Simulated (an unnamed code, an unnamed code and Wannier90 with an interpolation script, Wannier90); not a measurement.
# G0W0 band structure of K2LiAlF6 (Fm-3m)

Wanted: quasiparticle gap and band widths of K2LiAlF6 (Fm-3m) over the whole zone.

Main program and level: unnamed code; LDA, Wannier functions and G0W0, plane waves, PAW.

### Step 1. The starting structure

The structure is cubic, space group Fm-3m (No. 225). Conventional cell: a = 7.842 Å, b = 7.842 Å, c = 7.842 Å, α = 90.00°, β = 90.00°, γ = 90.00°. Nearest to K lie 12 F at 2.78 Å. Nearest to Li lie 6 F at 2.11 Å. Al has 6 F at 1.81 Å nearest. F has 1 Al at 1.81 Å and 1 Li at 2.11 Å and 4 K at 2.78 Å nearest. Farther neighbours and most contacts between anions are not listed.

The cell and positions come from the Crystallography Open Database and are kept as given unless a step says otherwise. The default PAW set here is soft_2. Its files were made with PBE.

### Step 2. LDA bands

The cheap functional maps the bands first; the places of the edges decide which points the dearer methods must see.

This step: DFT, LDA, plane waves, PAW.

input.yaml

```yaml
crystal:
  lattice:
    - [0.0, 3.921, 3.921]
    - [3.921, 0.0, 3.921]
    - [3.921, 3.921, 0.0]
  atoms:
    - { symbol: K, position: [0.25, 0.25, 0.25] }
    - { symbol: K, position: [0.75, 0.75, 0.75] }
    - { symbol: Li, position: [0.5, 0.5, 0.5] }
    - { symbol: Al, position: [0.0, 0.0, 0.0] }
    - { symbol: F, position: [0.7689, 0.2311, 0.2311] }
    - { symbol: F, position: [0.2311, 0.7689, 0.2311] }
    - { symbol: F, position: [0.2311, 0.7689, 0.7689] }
    - { symbol: F, position: [0.7689, 0.2311, 0.7689] }
    - { symbol: F, position: [0.2311, 0.2311, 0.7689] }
    - { symbol: F, position: [0.7689, 0.7689, 0.2311] }
kpoints:
  mp_grid: { grid: [4, 4, 4] }
  band_path:
    path:
      - [[0.0, 0.0, 0.0], [0.5, 0.0, 0.5], [0.625, 0.25, 0.625]]
      - [[0.375, 0.375, 0.75], [0.0, 0.0, 0.0], [0.5, 0.5, 0.5], [0.5, 0.25, 0.75], [0.5, 0.0, 0.5]]
    npoints: 10
hamiltonian:
  xc: lda
scf:
  occupations: { method: fermi_dirac, width: 0.02 }
  n_extra_bands: 64
output:
  eigenvalues: true
  forces: true
  stress: true
  fatbands: true
  write_density: true
  write_potential: true
  elf: true
  volumetric_format: npy
```

Run with:

```sh
> dft run input.yaml --threads 8 --pin off --max-ram 18432MiB --backend cpu --events-out ev --progress --plain --runs-dir out
```

Numbers of over 12 decimals in the logs are rounded to 6 here.

The program printed:

```text
scf.n_extra_bands = 64 over 33 filled bands (N_el = 66.0): the run solves 97 bands
Engine: dft, aarch64-unknown-linux-gnu
Pseudopotentials: kind: paw
Pseudopotential: K, paw, valence charge 9, recommended cutoff 420 eV (normal), K.paw
Pseudopotential: Li, paw, valence charge 3, recommended cutoff 420 eV (normal), Li.paw
Pseudopotential: Al, paw, valence charge 3, recommended cutoff 420 eV (normal), Al.paw
Pseudopotential: F, paw, valence charge 7, recommended cutoff 420 eV (normal), F.paw
Functional definition: SPW92
  exchange = slater_x
  correlation = pw_c
Crystal: 10 atoms, lattice volume = 120.565 Å³
Basis set: ecut = 420 eV, 2397 PW (Γ)
Bands: 97, of which v1, the nominal top of the filled ones, is band 33 counted from 1 (32 counted from 0)
Symmetry: 48 space group operations
Space group: Fm-3m (ITA 225), of the structure as read, at distance tolerance 4.9e-5 Å
k-points: 8 of 64
Non-local potential: K, projectors of the file, l = 0: 3, l = 1: 2, l = 2: 2
Non-local potential: Li, projectors of the file, l = 0: 3, l = 1: 2, l = 2: 1
Non-local potential: Al, projectors of the file, l = 0: 2, l = 1: 2, l = 2: 1
Non-local potential: F, projectors of the file, l = 0: 2, l = 1: 2, l = 2: 1
PAW form: soft (Blöchl's): semilocal exchange-correlation on the pseudo side does not see the compensation charge
PAW frozen core: K, regenerated for the run's functional, and the local potential with it (the file was generated under x = pbe(κ = 0.804, μ = 0.219515), c = pbe(β = 0.066725))
PAW frozen core: Al, regenerated for the run's functional, and the local potential with it (the file was generated under x = pbe(κ = 0.804, μ = 0.219515), c = pbe(β = 0.066725))
PAW frozen core: F, regenerated for the run's functional, and the local potential with it (the file was generated under x = pbe(κ = 0.804, μ = 0.219515), c = pbe(β = 0.066725))
PAW one-centre angular grid: K, 110 points (default); XC on 64 Gauss nodes
PAW one-centre angular grid: Li, 110 points (default); XC on 64 Gauss nodes
PAW one-centre angular grid: Al, 110 points (default); XC on 64 Gauss nodes
PAW one-centre angular grid: F, 110 points (default); XC on 64 Gauss nodes
Initial density: superposition of atomic densities (neutral atoms: chi_scale 0, normalization atom), corrected by the library's trained network
Initial wavefunctions: pseudopotential atomic-orbital guess
Functional: x = slater, c = lda
SCF iter   1: F=—  HF=-8485.914295 eV  |F-HF|=—  |Δ(HF+E_count)|=         —  Δρ=1.91e-2  dr2=3.07e-1  ethr=1.77e-3  ⟨swp⟩=5.9  Hψ=3835  notcnv=0  defer=218
preconditioner: auto → Resta (q_TF=auto, 2.468 Å⁻¹)  ε∞=1.8  [insulator: Δε(μ)=7.281 eV  Ē_g=30.428 eV  σ=0.020 eV  W_gap=1.00  n_scr=26 (ndim 8)  ℏωp=27.1 eV  f_vac=0.020  D(μ)=0.00/eV (n_scr^D=0)  ε∞_Penn≈1.8]
SCF iter   2: F=—  HF=-8485.820252 eV  |F-HF|=—  |Δ(HF+E_count)|=   9.40e-2  Δρ=6.15e-3  dr2=1.47e-2  ethr=4.65e-4  ⟨swp⟩=2.9  Hψ=1167  notcnv=0  defer=454
SCF iter   3: F=—  HF=-8485.814833 eV  |F-HF|=—  |Δ(HF+E_count)|=   5.42e-3  Δρ=2.07e-3  dr2=2.53e-3  ethr=2.22e-5  ⟨swp⟩=2.2  Hψ=559  notcnv=0  defer=461
SCF iter   4: F=—  HF=-8485.813873 eV  |F-HF|=—  |Δ(HF+E_count)|=   9.60e-4  Δρ=4.02e-4  dr2=9.80e-5  ethr=3.84e-6  ⟨swp⟩=2.0  Hψ=359  notcnv=0  defer=461
SCF iter   5: F=—  HF=-8485.813846 eV  |F-HF|=—  |Δ(HF+E_count)|=   2.72e-5  Δρ=4.18e-5  dr2=1.35e-6  ethr=1.48e-7  ⟨swp⟩=2.9  Hψ=470  notcnv=0  defer=461
SCF iter   6: F=-8485.813846 eV  HF=-8485.813846 eV  |F-HF|=1.02e-8  |Δ(HF+E_count)|=   4.12e-7  Δρ=4.69e-6  dr2=1.87e-8  ethr=1.52e-10  ⟨swp⟩=17.6  Hψ=6131  notcnv=0
SCF 1 converged in 6 iterations: F = -8485.813846 eV  dr2 = 1.87e-8
[...]
NSCF: frozen V_eff on 62 k-points
SCF converged after 6 iterations
Free energy (F): -8485.813846 eV
Harris-Foulkes:  -8485.813846 eV  (|F-HF|=1.02e-8)
Internal energy: -8485.813846 eV  (E = F + TS)
E sigma→0 (E₀):  -8485.813846 eV
Fermi energy:    5.708294 eV
--- Per-component energies (eV) ---
  E_band       = -451.334088
  E_kinetic    = 1794.871113
  E_local      = -4388.429810  (includes V_loc(G=0)·N_el)
  E_nonlocal   = 461.703906
  E_hartree    = 1571.318360
  E_xc         = -788.597966
  E_vxc        = -982.201018  (∫ρ·V_xc dr)
  E_paw        = -3073.353765  (= ΣΔE_a)
  E_vpaw       = -479.927796  (= ΣTr[D̂ρ^β])
  E_aug_tail   = 0.012125  (compensation charges beyond the density's cutoff)
  E_ewald      = -4064.588036
  E_core_change = 1.250227  (= ΣΔE_core)
  E_smearing   = -0.000000  (= −TS)
  E_closure    = -0.000000  (closes the sum)
  Σ components = -8485.813846   (vs F -8485.813846, Δ=0.00e0)
--- Forces (eV/Å), atoms counted from 1 ---
  atom   1  K      0.00000000    -0.00000000     0.00000000
  atom   2  K      0.00000000    -0.00000000     0.00000000
  atom   3  Li     0.00000000    -0.00000000    -0.00000000
  atom   4  Al    -0.00000000     0.00000000    -0.00000000
  atom   5  F      0.10578639    -0.00000000    -0.00000000
  atom   6  F      0.00000000     0.10578639    -0.00000000
  atom   7  F     -0.10578639     0.00000000    -0.00000000
  atom   8  F     -0.00000000    -0.10578639     0.00000000
  atom   9  F      0.00000000     0.00000000     0.10578639
  atom  10  F      0.00000000    -0.00000000    -0.10578639
  max |Σ_I F_I| component: 6.94e-17 eV/Å
--- Stress (GPa, compression-positive) ---
       -3.935301      -0.000000       0.000000
        0.000000      -3.935301       0.000000
        0.000000       0.000000      -3.935301
  P = ⅓ Tr σ = -3.9353 GPa (-39.353 kbar)
--- Band table (eV; the first three rows and the last of 8) ---
  k-point 0: bands = [... 29 lower, 1.4828, 1.9196, 1.9196, 1.9196, 9.4561, 11.9247, 11.9247, 12.1821, ... 60 higher]
  k-point 1: bands = [... 29 lower, 1.4424, 1.7738, 1.7738, 1.8338, 10.1899, 12.3203, 12.3748, 12.3748, ... 60 higher]
  k-point 2: bands = [... 29 lower, 1.4089, 1.6528, 1.6528, 1.7136, 11.4420, 11.8787, 13.0508, 13.0508, ... 60 higher]
  k-point 7: bands = [... 29 lower, 1.2152, 1.3314, 1.6689, 1.6689, 12.6610, 12.6610, 12.8263, 12.8960, ... 60 higher]
```

Elapsed: 5.6 s, on 8 threads of Arm Neoverse V2, shared host; peak memory 0.88 GiB.

This step gave:

```yaml
pressure: -3.935 GPa
filled_bands: 33
gap: 7.537 eV
valence_top_at: Γ
conduction_bottom_at: Γ
least_direct_gap: 7.537 eV
```

The gap is direct, at Γ.

The electronic bands at the labelled points (eV, zero at the top of the highest nominally filled band):

```csv
point,band 30,band 31,band 32,band 33,band 34,band 35,band 36,band 37
Γ,-0.44,0.00,0.00,0.00,7.54,10.01,10.01,10.26
halfway,-0.56,-0.26,-0.26,-0.01,8.51,10.52,10.56,10.77
X,-0.67,-0.58,-0.58,-0.02,10.10,10.76,11.07,11.13
halfway,-0.66,-0.56,-0.54,-0.05,10.19,10.78,11.06,11.14
U,-0.62,-0.50,-0.43,-0.13,10.42,10.60,10.86,11.36
jump to K,-0.62,-0.50,-0.43,-0.13,10.42,10.60,10.86,11.36
halfway,-0.48,-0.21,-0.21,-0.11,8.60,10.53,10.70,10.72
Γ,-0.44,0.00,0.00,0.00,7.54,10.01,10.01,10.26
halfway,-0.48,-0.15,-0.15,-0.09,8.27,10.40,10.46,10.46
L,-0.51,-0.27,-0.27,-0.21,9.52,9.96,11.13,11.13
halfway,-0.59,-0.41,-0.26,-0.23,9.94,10.27,11.11,11.39
W,-0.70,-0.59,-0.25,-0.25,10.74,10.74,10.91,10.98
halfway,-0.68,-0.58,-0.46,-0.08,10.28,10.81,11.08,11.22
X,-0.67,-0.58,-0.58,-0.02,10.10,10.76,11.07,11.13
```

ELF in the ac plane of the conventional cell at fractional y = 0.000, with atoms of Li and Al and F within 0.2 Å of it. It is the smooth field of the valence electrons, not physical close to the nuclei.

Ten even steps from '0' (0.06 × 1e-1) to '9' (9.76 × 1e-1), each cell a mean:
```
0047768621894047767610
2125787410120036776311
7511354101221003542136
7741010014676300100267
5762000047878610000476
6862000158657720001577
8741000037767510000367
5410122115776301210034
0001466412453135763000
5204787751000367786104
9505865772000576577229
9404776761000477686218
2003677631121257874101
2100354213675113541012
7630010026777410100146
7861000047657620000478
5772000157768620001586
6751000036787410000377
7630121003454101221157
5313576300000014664124
0036778610452047877510
0057657722995058657720
```
Columns run along a (7.8 Å), rows up along c (7.8 Å), edges of the conventional cell, whose origin can differ from the input's. Atoms in or near the plane, at fractional coordinates: Li at (0.50, 0.00), Li at (0.00, 0.50), Al at (0.00, 0.00), Al at (0.50, 0.50), F at (0.23, 0.00), F at (0.73, 0.50), F at (0.77, 0.00), F at (0.27, 0.50), F at (0.00, 0.23), F at (0.50, 0.73), F at (0.50, 0.27), F at (0.00, 0.77).

Electrostatic potential energy in the ac plane of the conventional cell at fractional y = 0.000, with atoms of Li and Al and F within 0.2 Å of it. With pseudopotentials it is smooth inside the atoms' cores, unlike the true potential.

Values in eV, 12 rows by 16 columns, each cell a mean:
```
 -7  -9  -3 -26 -20   6   5 -11 -16   0   8 -10 -28 -11  -5  -9
-11   3   8   9  10  10   9   7   6   8  10  10   9   9   6  -6
-38  -7  10   9   9  10   7 -20 -26   1  10  10   9  10   4 -33
-15   5  10  10  10  10   5 -29 -35  -4   9  10  10  10   9 -10
  4   7   9   9   5   8   4  -5  -8   1   7   6   7   9   8   5
-23  -2   7 -18 -36 -19  -7  -7  -3 -10  -9 -34 -29   4   3 -17
-16   0   8 -10 -28 -11  -5  -9  -7  -9  -3 -26 -20   6   5 -11
  6   8  10  10   9   9   6  -6 -11   3   8   9  10  10   9   7
-26   1  10  10   9  10   4 -33 -38  -7  10   9   9  10   7 -20
-35  -4   9  10  10  10   9 -10 -15   5  10  10  10  10   5 -29
 -8   1   7   6   7   9   8   5   4   7   9   9   5   8   4  -5
 -3 -10  -9 -34 -29   4   3 -17 -23  -2   7 -18 -36 -19  -7  -7
```
Columns run along a (7.8 Å; values clipped at the 3rd and 97th percentile), rows up along c (7.8 Å), edges of the conventional cell, whose origin can differ from the input's. Atoms in or near the plane, at fractional coordinates: Li at (0.50, 0.00), Li at (0.00, 0.50), Al at (0.00, 0.00), Al at (0.50, 0.50), F at (0.23, 0.00), F at (0.73, 0.50), F at (0.77, 0.00), F at (0.27, 0.50), F at (0.00, 0.23), F at (0.50, 0.73), F at (0.50, 0.27), F at (0.00, 0.77).

### Step 3. Overlaps and projections on 8×8×8

This step: overlaps and projections of LDA states for Wannier90, plane waves, PAW.

input.yaml, the sections that differ from step 2:

```yaml
kpoints:
  mp_grid: { grid: [4, 4, 4] }
scf:
  occupations: { method: fixed }
  n_extra_bands: 64
output:
  wannier:
    kmesh: [8, 8, 8]
    projections:
      - { species: Al, l: p, shell: 3 }
      - { species: F, l: p, shell: 2 }
      - { species: K, l: s, shell: 4 }
      - { species: Li, l: s, shell: 2 }
    minimise: false
    seedname: w
    disentanglement: { window: [-1.61, 20.39], frozen_window: [-1.61, 11.86] }
# crystal, hamiltonian: as in step 2
```

The program printed:

```text
[...]
Crystal: 10 atoms, lattice volume = 120.565 Å³
Basis set: ecut = 420 eV, 2397 PW (Γ)
Bands: 97, of which v1, the nominal top of the filled ones, is band 33 counted from 1 (32 counted from 0)
Symmetry: 48 space group operations
[...]
k-points: 8 of 64
[...]
--- Band table (eV; the first three rows and the last of 8) ---
  k-point 0: bands = [... 29 lower, 1.4828, 1.9196, 1.9196, 1.9196, 9.4561, 11.9247, 11.9247, 12.1821, ... 60 higher]
  k-point 1: bands = [... 29 lower, 1.4424, 1.7738, 1.7738, 1.8337, 10.1899, 12.3203, 12.3748, 12.3748, ... 60 higher]
  k-point 2: bands = [... 29 lower, 1.4089, 1.6528, 1.6528, 1.7135, 11.4420, 11.8787, 13.0508, 13.0508, ... 60 higher]
  k-point 7: bands = [... 29 lower, 1.2152, 1.3314, 1.6689, 1.6689, 12.6610, 12.6610, 12.8263, 12.8960, ... 60 higher]
[key lines of the parts left out:]
SCF converged after 6 iterations
Free energy (F): -8485.813846 eV
Fermi energy:    1.919562 eV
```

The job ended after 18 s (8 threads; peak memory 2.6 GiB).

(Continued in part 2 of 3.)

[Paths, hosts, dates, memory and timing lines, banners, echoed tables and standing remarks are left out of the program output.]

[Logs are printed without paths, hosts, clocks, repeated set-up lines and the standing remarks that a program may print on its own settings, such as how far it seeks lower states.]

[Runs of the session that timed out or met a known fault of the program may be left out.]

[Hosts, paths, dates, database ids (printed as entryN), source tags and the programs' standing remarks are cut or masked in the printed files.]
